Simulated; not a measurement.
## 5-layer 2H-WS2 (2H stacking) in a perpendicular field

The cell holds 15 atoms: 10 S and 5 W. Its edges and angles: a = 3.156 Å, b = 3.156 Å, c = 45.552 Å, α = 90.0°, β = 90.0°, γ = 120.0°. Regions: layer 1: 2H-WS2, 3 atoms (2 S and 1 W); layer 2: 2H-WS2, 3 atoms (2 S and 1 W); layer 3: 2H-WS2, 3 atoms (2 S and 1 W); layer 4: 2H-WS2, 3 atoms (2 S and 1 W); layer 5: 2H-WS2, 3 atoms (2 S and 1 W). Vacuum lies along c.

| Quantity | Value |
| --- | --- |
| method | plane-wave DFT, PBE-D4, built-in PAW (and 1 further level or step) |
| program | unnamed code |
| settings of one run | cutoff 420 eV, 18×18×1 k-mesh, Fermi-Dirac occupations, smearing width 0.05 eV, 5 layers, stack 5-layer 2H-WS2 (2H stacking) |
| cost | 9 runs, 12 min in all on 8 threads of Arm Neoverse V1, shared host (the runs of this entry) |
| notes | The program’s warnings: xc potential rough in thin density. Semilocal functionals give gaps that are too small, and excitons are not included. Spin-orbit coupling is left out, which matters for the bands of elements this heavy. |
| gap without field | 1.02 eV |
| ionisation energy, upper face | 5.08 eV |
| electron affinity, upper face | 4.06 eV |
| equivalent conductor thickness, atoms held | 25.8 Å |

The induced dipole equals that of a perfect conductor 25.76 Å thick, while the outer atoms lie 27.55 Å apart; an out-of-plane ε follows only once a thickness t is chosen, by 1 − 1/ε = 25.76 Å / t. The gap goes from 1.02 eV to 0.32 eV at 0.35 V/Å.

[Hosts, paths, dates, database ids (printed as entryN), source tags and the programs' standing remarks are cut or masked in the printed files.]

[Maps of the electrostatic potential energy from the program leave out the sawtooth potential of an applied field or a dipole correction, so their vacuum need not be flat; planar profiles and work functions include it.]
